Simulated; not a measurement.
**Relaxing random alloy of the monolayer 2H MoS2-MoSe2 line, x = 0.88 (75 atoms)**

Wanted: the relaxed structure of random alloy of the monolayer 2H MoS2-MoSe2 line, x = 0.88 (75 atoms) and its electronic structure.

Method: Kohn-Sham DFT, PBE, PAW (set soft_2, large core), plane waves.

### Step 1. Set-up

The cell holds 75 atoms: 25 Mo, 44 Se and 6 S. Cell: a = 16.512 Å, b = 16.512 Å, c = 18.500 Å, α = 90.0°, β = 90.0°, γ = 120.0°. It derives from MoS2 (monolayer 2H MoS2-MoSe2) and MoSe2, repeated 5×5×1. Monolayer 2H MoS2-MoSe2: 75 atoms, 44 of 50 S sites given to Se at random, cell and internal coordinates interpolated linearly between the end members (Vegard's rule); not relaxed, displaced by a Gaussian of 0.02 Å. Lattice constants are starting values near those of PBE. Vacuum lies along c.

Before any run, some limits are plain. The host structure and its lattice constant were typed by rule, without a check against the phase diagram. Only the Γ point is sampled in the main run, in a cell whose shortest periodic width is 14 Å.

### Step 2. Single point at the start

A single point comes first, to see the forces before anything moves.

input.yaml reads:

```yaml
crystal:
  lattice:
    - [16.5125, 0.0, 0.0]
    - [-8.25625, 14.30024, 0.0]
    - [0.0, 0.0, 18.5]
  atoms:
    - { symbol: Mo, position: [0.00154, 0.99914, 0.49943] }
    - { symbol: Se, position: [0.13264, 0.06788, 0.58707] }
    - { symbol: Se, position: [0.13491, 0.0656, 0.41078] }
    - { symbol: Mo, position: [0.00072, 0.20204, 0.49777] }
    - { symbol: Se, position: [0.13267, 0.26613, 0.59079] }
    - { symbol: Se, position: [0.13188, 0.26643, 0.40949] }
    - { symbol: Mo, position: [0.00046, 0.40082, 0.49881] }
    - { symbol: S, position: [0.13535, 0.46793, 0.5901] }
    - { symbol: Se, position: [0.13395, 0.46571, 0.41031] }
    - { symbol: Mo, position: [0.99868, 0.59963, 0.50057] }
    - { symbol: Se, position: [0.13222, 0.66611, 0.58882] }
    - { symbol: Se, position: [0.13184, 0.66573, 0.41043] }
    - { symbol: Mo, position: [0.99881, 0.80033, 0.50179] }
    - { symbol: Se, position: [0.1341, 0.8664, 0.5886] }
    - { symbol: Se, position: [0.13361, 0.86903, 0.41049] }
    - { symbol: Mo, position: [0.19936, 0.00027, 0.50227] }
    - { symbol: S, position: [0.33391, 0.06753, 0.58989] }
    - { symbol: Se, position: [0.33211, 0.06507, 0.41006] }
    - { symbol: Mo, position: [0.20016, 0.20082, 0.50091] }
    - { symbol: Se, position: [0.33466, 0.26707, 0.59052] }
    - { symbol: Se, position: [0.3333, 0.26842, 0.41099] }
    - { symbol: Mo, position: [0.19998, 0.40068, 0.49992] }
    - { symbol: Se, position: [0.33577, 0.46879, 0.59192] }
    - { symbol: Se, position: [0.33063, 0.46465, 0.40989] }
    - { symbol: Mo, position: [0.20081, 0.60123, 0.50034] }
    - { symbol: S, position: [0.33067, 0.66624, 0.59046] }
    - { symbol: Se, position: [0.33414, 0.66773, 0.4102] }
    - { symbol: Mo, position: [0.19989, 0.80026, 0.50044] }
    - { symbol: Se, position: [0.33366, 0.86683, 0.58884] }
    - { symbol: Se, position: [0.33388, 0.86684, 0.41166] }
    - { symbol: Mo, position: [0.40158, 0.00026, 0.49959] }
    - { symbol: S, position: [0.53286, 0.06726, 0.58964] }
    - { symbol: Se, position: [0.53295, 0.06673, 0.40977] }
    - { symbol: Mo, position: [0.40053, 0.19937, 0.50132] }
    - { symbol: Se, position: [0.53424, 0.2675, 0.58838] }
    - { symbol: Se, position: [0.53406, 0.2677, 0.40941] }
    - { symbol: Mo, position: [0.3997, 0.40005, 0.49852] }
    - { symbol: Se, position: [0.53431, 0.46785, 0.58863] }
    - { symbol: Se, position: [0.53284, 0.46483, 0.4104] }
    - { symbol: Mo, position: [0.39883, 0.60157, 0.50044] }
    - { symbol: Se, position: [0.53276, 0.66558, 0.59094] }
    - { symbol: Se, position: [0.53442, 0.66407, 0.41178] }
    - { symbol: Mo, position: [0.40221, 0.80047, 0.4987] }
    - { symbol: Se, position: [0.53425, 0.86641, 0.58891] }
    - { symbol: Se, position: [0.53223, 0.86744, 0.4113] }
    - { symbol: Mo, position: [0.59961, 0.00073, 0.49876] }
    - { symbol: Se, position: [0.73434, 0.06673, 0.58936] }
    - { symbol: Se, position: [0.73382, 0.06788, 0.41125] }
    - { symbol: Mo, position: [0.60074, 0.20019, 0.50008] }
    - { symbol: Se, position: [0.73424, 0.26699, 0.5903] }
    - { symbol: S, position: [0.73126, 0.26326, 0.41156] }
    - { symbol: Mo, position: [0.60296, 0.40062, 0.49989] }
    - { symbol: S, position: [0.73308, 0.4665, 0.58958] }
    - { symbol: Se, position: [0.73161, 0.46594, 0.40936] }
    - { symbol: Mo, position: [0.60009, 0.59959, 0.50054] }
    - { symbol: Se, position: [0.73381, 0.66805, 0.58979] }
    - { symbol: Se, position: [0.73466, 0.66401, 0.40974] }
    - { symbol: Mo, position: [0.60286, 0.80354, 0.49973] }
    - { symbol: Se, position: [0.73323, 0.86635, 0.591] }
    - { symbol: Se, position: [0.73346, 0.86762, 0.41009] }
    - { symbol: Mo, position: [0.79868, 0.00044, 0.50054] }
    - { symbol: Se, position: [0.93482, 0.06651, 0.58889] }
    - { symbol: Se, position: [0.93418, 0.067, 0.41074] }
    - { symbol: Mo, position: [0.80072, 0.20162, 0.5004] }
    - { symbol: Se, position: [0.93642, 0.26822, 0.59027] }
    - { symbol: Se, position: [0.93178, 0.26751, 0.41089] }
    - { symbol: Mo, position: [0.80171, 0.40146, 0.49957] }
    - { symbol: Se, position: [0.93394, 0.46588, 0.59167] }
    - { symbol: Se, position: [0.93049, 0.4642, 0.40865] }
    - { symbol: Mo, position: [0.79814, 0.59843, 0.50211] }
    - { symbol: Se, position: [0.932, 0.66479, 0.59077] }
    - { symbol: Se, position: [0.93176, 0.66494, 0.41139] }
    - { symbol: Mo, position: [0.80045, 0.79939, 0.50152] }
    - { symbol: Se, position: [0.93462, 0.86893, 0.5901] }
    - { symbol: Se, position: [0.9353, 0.86682, 0.40912] }
kpoints:
  mp_grid: { grid: [1, 1, 1] }
hamiltonian:
  xc: pbe
  pseudopotentials: { kind: paw, core: large }
scf:
  occupations: { method: fermi_dirac, width: 0.025 }
output:
  forces: true
```

Started as:

```bash
$ dft run input.yaml --threads 5 --pin off --max-ram 76800MiB --backend cuda --events-out ev --progress --plain --runs-dir out
```

Numbers of over 12 decimals in the logs are rounded to 6 here.

The program printed:

```text
Engine: dft, x86_64-unknown-linux-gnu
Pseudopotentials: kind: paw
Pseudopotential: Mo, paw, valence charge 14, recommended cutoff 420 eV (normal), Mo.paw
Pseudopotential: Se, paw, valence charge 6, recommended cutoff 420 eV (normal), Se.paw#standard-large-core
Pseudopotential: S, paw, valence charge 6, recommended cutoff 420 eV (normal), S.paw
[... 5 lines on functional and potentials left out ...]
device memory: the entry about to start is reckoned to put 7.2 GiB on a device that reports 78.0 GiB free
GPU FFT provider: cuFFT
GPU libraries: cuBLAS 13.8.2, cuFFT 12.4.0, cuSOLVER 12.3.4
Crystal: 75 atoms, lattice volume = 4368.455 Å³
Basis set: ecut = 420 eV, 85453 PW (Γ), exchange–correlation on 240×240×250 points (8 copies of the dense FFT grid, shifted against one another)
Bands: 400, of which v1, the nominal top of the filled ones, is band 325 counted from 1 (324 counted from 0)
Symmetry: 1 space group operations
Space group: P1 (ITA 1), of the structure as read, at distance tolerance 1.6e-4 Å
k-points: 1
[... 7 lines on functional and potentials left out ...]
Initial density: superposition of atomic densities (neutral atoms: chi_scale 0, normalization atom)
Initial wavefunctions: pseudopotential atomic-orbital guess
GPU buffer pool allocated for 1800000 grid points (all kernels)
GPU transforms: local potential and band sums: pruned to the plane-wave sphere, on 120×120×125
Functional: x = pbe(κ = 0.804, μ = 0.219515), c = pbe(β = 0.066725)
SCF iter   1: F=—  HF=-242833.321166 eV  |F-HF|=—  |Δ(HF+E_count)|=         —  Δρ=4.33e-2  dr2=1.24e2  ethr=3.10e-3  ⟨swp⟩=10.0  Hψ=2124  notcnv=0
preconditioner: auto → Resta (q_TF=auto, 1.986 Å⁻¹)  ε∞=3.2  [insulator: Δε(μ)=1.804 eV  Ē_g=7.976 eV  σ=0.025 eV  W_gap=1.00  n_scr=562 (ndim 8)  ℏωp=11.9 eV  f_vac=0.607  D(μ)=0.00/eV (n_scr^D=0)  ε∞_Penn≈3.2  vacuum switching on, ρ_ref=4.6e-3 e/Å³]
SCF iter   2: F=—  HF=-242820.739772 eV  |F-HF|=—  |Δ(HF+E_count)|=    1.26e1  Δρ=2.85e-2  dr2=1.23e2  ethr=3.10e-3  ⟨swp⟩=4.0  Hψ=876  notcnv=0  defer=64
SCF iter   3: F=—  HF=-242807.452656 eV  |F-HF|=—  |Δ(HF+E_count)|=    1.33e1  Δρ=1.24e-2  dr2=7.26e0  ethr=3.10e-3  ⟨swp⟩=4.0  Hψ=734  notcnv=0  defer=28
automatic band count: iteration 3 solves 377 bands in place of 400: the levels show a gap, and the empty bands left out lie too high to hold charge; the band table lists the bands solved (type scf.n_extra_bands for more)
SCF iter   4: F=—  HF=-242806.674834 eV  |F-HF|=—  |Δ(HF+E_count)|=   7.78e-1  Δρ=8.67e-3  dr2=1.15e1  ethr=1.12e-3  ⟨swp⟩=5.0  Hψ=1250  notcnv=0  defer=35
SCF iter   5: F=—  HF=-242805.776615 eV  |F-HF|=—  |Δ(HF+E_count)|=   8.98e-1  Δρ=2.76e-3  dr2=5.04e-1  ethr=1.12e-3  ⟨swp⟩=4.0  Hψ=1003  notcnv=0  defer=28
SCF iter   6: F=—  HF=-242805.725839 eV  |F-HF|=—  |Δ(HF+E_count)|=   5.08e-2  Δρ=1.34e-3  dr2=2.23e-1  ethr=7.76e-5  ⟨swp⟩=4.0  Hψ=778  notcnv=0  defer=28
SCF iter   7: F=—  HF=-242805.716004 eV  |F-HF|=—  |Δ(HF+E_count)|=   9.84e-3  Δρ=9.24e-4  dr2=9.14e-2  ethr=3.43e-5  ⟨swp⟩=4.0  Hψ=503  notcnv=0  defer=28
SCF iter   8: F=—  HF=-242805.707537 eV  |F-HF|=—  |Δ(HF+E_count)|=   8.47e-3  Δρ=2.57e-4  dr2=5.13e-3  ethr=1.41e-5  ⟨swp⟩=2.0  Hψ=504  notcnv=0  defer=28
SCF iter   9: F=—  HF=-242805.707235 eV  |F-HF|=—  |Δ(HF+E_count)|=   3.02e-4  Δρ=2.51e-4  dr2=6.87e-3  ethr=7.89e-7  ⟨swp⟩=3.0  Hψ=645  notcnv=0  defer=28
SCF iter  10: F=—  HF=-242805.707462 eV  |F-HF|=—  |Δ(HF+E_count)|=   2.27e-4  Δρ=1.05e-4  dr2=1.64e-3  ethr=7.89e-7  ⟨swp⟩=3.0  Hψ=575  notcnv=0  defer=28
SCF iter  11: F=—  HF=-242805.707850 eV  |F-HF|=—  |Δ(HF+E_count)|=   3.88e-4  Δρ=6.69e-5  dr2=5.69e-4  ethr=2.53e-7  ⟨swp⟩=3.0  Hψ=619  notcnv=0  defer=28
SCF iter  12: F=—  HF=-242805.706614 eV  |F-HF|=—  |Δ(HF+E_count)|=   1.24e-3  Δρ=1.94e-5  dr2=2.39e-5  ethr=8.75e-8  ⟨swp⟩=2.0  Hψ=508  notcnv=0  defer=28
SCF iter  13: F=—  HF=-242805.703844 eV  |F-HF|=—  |Δ(HF+E_count)|=   2.77e-3  Δρ=1.11e-5  dr2=7.91e-6  ethr=3.67e-9  ⟨swp⟩=2.0  Hψ=552  notcnv=0  defer=28
SCF iter  14: F=—  HF=-242805.703845 eV  |F-HF|=—  |Δ(HF+E_count)|=   1.87e-6  Δρ=1.03e-5  dr2=1.43e-5  ethr=1.22e-9  ⟨swp⟩=2.0  Hψ=524  notcnv=0  defer=28
SCF iter  15: F=—  HF=-242805.703845 eV  |F-HF|=—  |Δ(HF+E_count)|=   6.77e-7  Δρ=3.83e-6  dr2=8.53e-7  ethr=1.22e-9  ⟨swp⟩=2.0  Hψ=511  notcnv=0  defer=28
SCF iter  16: F=—  HF=-242805.703845 eV  |F-HF|=—  |Δ(HF+E_count)|=   7.08e-8  Δρ=2.68e-6  dr2=6.55e-7  ethr=1.31e-10  ⟨swp⟩=3.0  Hψ=655  notcnv=0  defer=28
SCF iter  17: F=—  HF=-242805.703845 eV  |F-HF|=—  |Δ(HF+E_count)|=   2.26e-8  Δρ=1.49e-6  dr2=1.33e-7  ethr=1.01e-10  ⟨swp⟩=2.0  Hψ=483  notcnv=0  defer=28
SCF iter  18: F=-242805.703845 eV  HF=-242805.703845 eV  |F-HF|=4.08e-8  |Δ(HF+E_count)|=   1.46e-8  Δρ=7.71e-7  dr2=5.78e-8  ethr=1.54e-11  ⟨swp⟩=4.0  Hψ=1176  notcnv=0
SCF 1 converged in 18 iterations: F = -242805.703845 eV  dr2 = 5.78e-8
  greatest PAW one-centre occupation: 0.998 electrons in one spin orbital (limit 2), on the Mo atom at site 0 (counted from 0), in its partial waves of l = 0
SCF converged after 18 iterations
Free energy (F): -242805.703845 eV
Harris-Foulkes:  -242805.703845 eV  (|F-HF|=4.08e-8)
Internal energy: -242805.703845 eV  (E = F + TS)
E sigma→0 (E₀):  -242805.703845 eV
Fermi energy:    0.674950 eV
--- Per-component energies (eV) ---
  E_band       = -10537.529614
  E_kinetic    = 16105.395502
  E_local      = -327647.476830  (includes V_loc(G=0)·N_el)
  E_nonlocal   = 6103.050795
  E_hartree    = 154378.225784
  E_xc         = -13550.586604
  E_vxc        = -9846.062850  (∫ρ·V_xc dr)
  E_paw        = -180637.497970  (= ΣΔE_a)
  E_vpaw       = -4008.899850  (= ΣTr[D̂ρ^β])
  E_aug_tail   = 0.001204  (compensation charges beyond the density's cutoff)
  E_ewald      = 102443.184274
  E_smearing   = -0.000000  (= −TS)
  E_closure    = 0.000000  (closes the sum)
  Σ components = -242805.703845   (vs F -242805.703845, Δ=0.00e0)
--- Forces (eV/Å), atoms counted from 1 ---
  atom   1  Mo    -0.58948410     0.12284447    -0.32276176
  atom   2  Se     0.17334929    -0.04074874     1.25716851
  atom   3  Se    -0.11656117     0.29219927    -0.33009776
  atom   4  Mo     0.08481105    -0.33856084     0.97384390
  atom   5  Se    -0.08940894     0.24549396    -0.09265760
  atom   6  Se     0.35336788     0.18854769    -0.23019983
  atom   7  Mo     0.46407067     0.40413367     1.21466208
  atom   8  S     -0.15666099    -0.01729111    -1.92421082
  atom   9  Se    -0.17873694     0.36244892    -0.27434638
  atom  10  Mo     0.22169915    -0.54132697    -0.19520061
  atom  11  Se     0.11821040     0.05804161     0.47494259
  atom  12  Se     0.06047813     0.11534233    -0.17559786
  atom  13  Mo     0.38709993    -0.26556720    -0.64190863
  atom  14  Se    -0.17434087     0.00593348     0.88350934
[...]
atom  74  Se    -0.05137158    -0.22032690     0.51282203
  atom  75  Se    -0.29406538    -0.21502092     0.07802443
  max |Σ_I F_I| component: 4.84e-5 eV/Å
```

Run time: 5.5 s. Hardware: 1 × NVIDIA H100 80GB HBM3 with 5 threads of AMD EPYC 7R13 (Zen 3), shared host; peak memory 1.8 GiB.

That memory is the host's; the program planned up to 7.2 GiB on the GPU.

The program notes that potentials were chosen by core size.

The run gave:

```yaml
free_energy: -242805.7038 eV
free_energy_per_atom: -3237.4094 eV/atom
scf_cycles: 18
r_m_s_force_component: 0.5042 eV/Å
longest_force: 1.931 eV/Å
fermi_energy: 0.6749 eV
```

The r.m.s. force component of 0.50 eV/Å sets the starting point.

Length of the force by element:

| element | coordination | atoms | mean length of the force (eV/Å) | spread | least | most |
| --- | --- | --- | --- | --- | --- | --- |
| Mo | all | 25 | 0.959 | 0.410 | 0.414 | 1.90 |
| S | all | 6 | 1.74 | 0.142 | 1.55 | 1.93 |
| Se | all | 44 | 0.467 | 0.220 | 0.151 | 1.27 |

### Step 3. Relaxation

The atoms are relaxed in the fixed cell, aiming at the force tolerance of the input.

Changes to input.yaml since step 2:

```diff
@@ -16 +16,4 @@
   forces: true
+relax:
+  f_tol: 0.04
+  max_steps: 150
```

The program printed:

```text
[...]
GPU FFT provider: cuFFT
GPU libraries: cuBLAS 13.8.2, cuFFT 12.4.0, cuSOLVER 12.3.4
Crystal: 75 atoms, lattice volume = 4368.455 Å³
Basis set: ecut = 420 eV, 85453 PW (Γ), exchange–correlation on 240×240×250 points (8 copies of the dense FFT grid, shifted against one another)
Bands: 400, of which v1, the nominal top of the filled ones, is band 325 counted from 1 (324 counted from 0)
Symmetry: 1 space group operations
[...]
k-points: 1
[...]
GPU buffer pool allocated for 1800000 grid points (all kernels)
[...]
SCF iter   1: F=—  HF=-242833.321125 eV  |F-HF|=—  |Δ(HF+E_count)|=         —  Δρ=4.33e-2  dr2=1.24e2  ethr=3.10e-3  ⟨swp⟩=10.0  Hψ=2124  notcnv=0
[...]
SCF iter  12: F=-242805.703839 eV  HF=-242805.703842 eV  |F-HF|=3.53e-6  |Δ(HF+E_count)|=   2.62e-5  Δρ=1.85e-5  dr2=1.96e-5  ethr=6.15e-9  ⟨swp⟩=3.0  Hψ=1519  notcnv=0
SCF 1 converged in 12 iterations: F = -242805.703839 eV  dr2 = 1.96e-5
[...]
relax step   1: F+E_penalty+E_count = -242805.70383857 eV  Δ(F+E_penalty+E_count) = +0.000e0 eV  max|allowed force component| = 1.924e0 eV/Å  Δτ_max = 0.0000 Å  (12 SCF iters, dr2 threshold 4.00e-5 eV, accepted)
[...]
relax step   2: F+E_penalty+E_count = -242806.93534333 eV  Δ(F+E_penalty+E_count) = -1.232e0 eV  max|allowed force component| = 9.168e-1 eV/Å  Δτ_max = 0.1988 Å  (8 SCF iters, dr2 threshold 1.00e-4 eV, accepted)
[...]
relax step   3: F+E_penalty+E_count = -242807.26229201 eV  Δ(F+E_penalty+E_count) = -3.269e-1 eV  max|allowed force component| = 1.410e-1 eV/Å  Δτ_max = 0.0723 Å  (8 SCF iters, dr2 threshold 5.25e-5 eV, accepted)
[...]
relax step   4: F+E_penalty+E_count = -242807.26565679 eV  Δ(F+E_penalty+E_count) = -3.365e-3 eV  max|allowed force component| = 1.206e-2 eV/Å  Δτ_max = 0.0145 Å  (8 SCF iters, accepted)
SCF converged after 8 iterations
Free energy (F): -242807.265657 eV
[...]
Internal energy: -242807.265657 eV  (E = F + TS)
E sigma→0 (E₀):  -242807.265657 eV
Fermi energy:    0.691446 eV
[...]
--- Forces (eV/Å), atoms counted from 1 ---
  atom   1  Mo    -0.00058298    -0.00117035     0.00004482
  atom   2  Se     0.00206279     0.00070467    -0.00121660
  atom   3  Se    -0.00233006    -0.00094418    -0.00207786
  atom   4  Mo     0.00206408     0.00069064    -0.00083184
  atom   5  Se    -0.00028842    -0.00106063     0.00091154
  atom   6  Se    -0.00058913     0.00052211    -0.00047912
  atom   7  Mo    -0.00103093     0.00011389     0.00485661
  atom   8  S     -0.00316125    -0.00321194     0.00036076
  atom   9  Se     0.00105126    -0.00016137    -0.00031342
  atom  10  Mo     0.00218895     0.00102975     0.00053264
  atom  11  Se    -0.00139109     0.00076871     0.00182581
  atom  12  Se     0.00189847    -0.00017994     0.00182141
  atom  13  Mo    -0.00057856     0.00036362     0.00059073
  atom  14  Se     0.00007331    -0.00093741     0.00055283
[...]
atom  74  Se     0.00063562     0.00061888    -0.00002327
  atom  75  Se     0.00035710     0.00077061    -0.00124106
  max |Σ_I F_I| component: 6.70e-5 eV/Å
--- Relaxed structure (4 steps of the walk, 4 accepted, 0 SCFs on fresh bases) ---
  F+E_penalty+E_count = -242807.26565679 eV   max|allowed force component| = 1.206e-2 eV/Å
  atoms:
    - { symbol: Mo, position: [0.000450494, 1.000171, 0.501819] }
    - { symbol: Se, position: [0.135396, 0.066969, 0.591446] }
    - { symbol: Se, position: [0.133364, 0.066791, 0.410709] }
    - { symbol: Mo, position: [-0.000100177, 0.200463, 0.501428] }
[...]
- { symbol: Se, position: [0.933398, 0.866769, 0.411298] }
```

It took 9.8 s on 1 × NVIDIA H100 80GB HBM3 with 5 threads; peak memory 1.8 GiB.

That memory is the host's; the program planned up to 7.2 GiB on the GPU.

The steps of the relaxation:

| step | energy less that of the first step (eV) | largest force component (eV/Å) |
| --- | --- | --- |
| 1 | 0.0000 | 1.9242 |
| 2 | -1.2315 | 0.9168 |
| 3 | -1.5585 | 0.1410 |
| 4 | -1.5618 | 0.0121 |

The atoms that moved most (Å):

| atom | dx | dy | dz | length |
| --- | --- | --- | --- | --- |
| S26 | 0.027 | 0.002 | -0.186 | 0.188 |
| S51 | 0.011 | 0.051 | 0.164 | 0.172 |
| S8 | -0.014 | 0.007 | -0.170 | 0.171 |
| S17 | 0.028 | -0.012 | -0.166 | 0.169 |
| S32 | -0.009 | -0.007 | -0.153 | 0.153 |
| S53 | 0.006 | -0.007 | -0.133 | 0.133 |
| Se2 | 0.053 | -0.013 | 0.081 | 0.098 |
| Se50 | -0.037 | -0.002 | 0.073 | 0.082 |

The relaxation changed the energy by -20.8 meV/atom, and atoms moved by 0.064 Å r.m.s., 0.19 Å at most.

[end of part 1 of 3]

[Logs are printed without paths, hosts, clocks, repeated set-up lines and the standing remarks that a program may print on its own settings, such as how far it seeks lower states.]

[Hosts, paths, dates, database ids (printed as entryN), source tags and the programs' standing remarks are cut or masked in the printed files.]
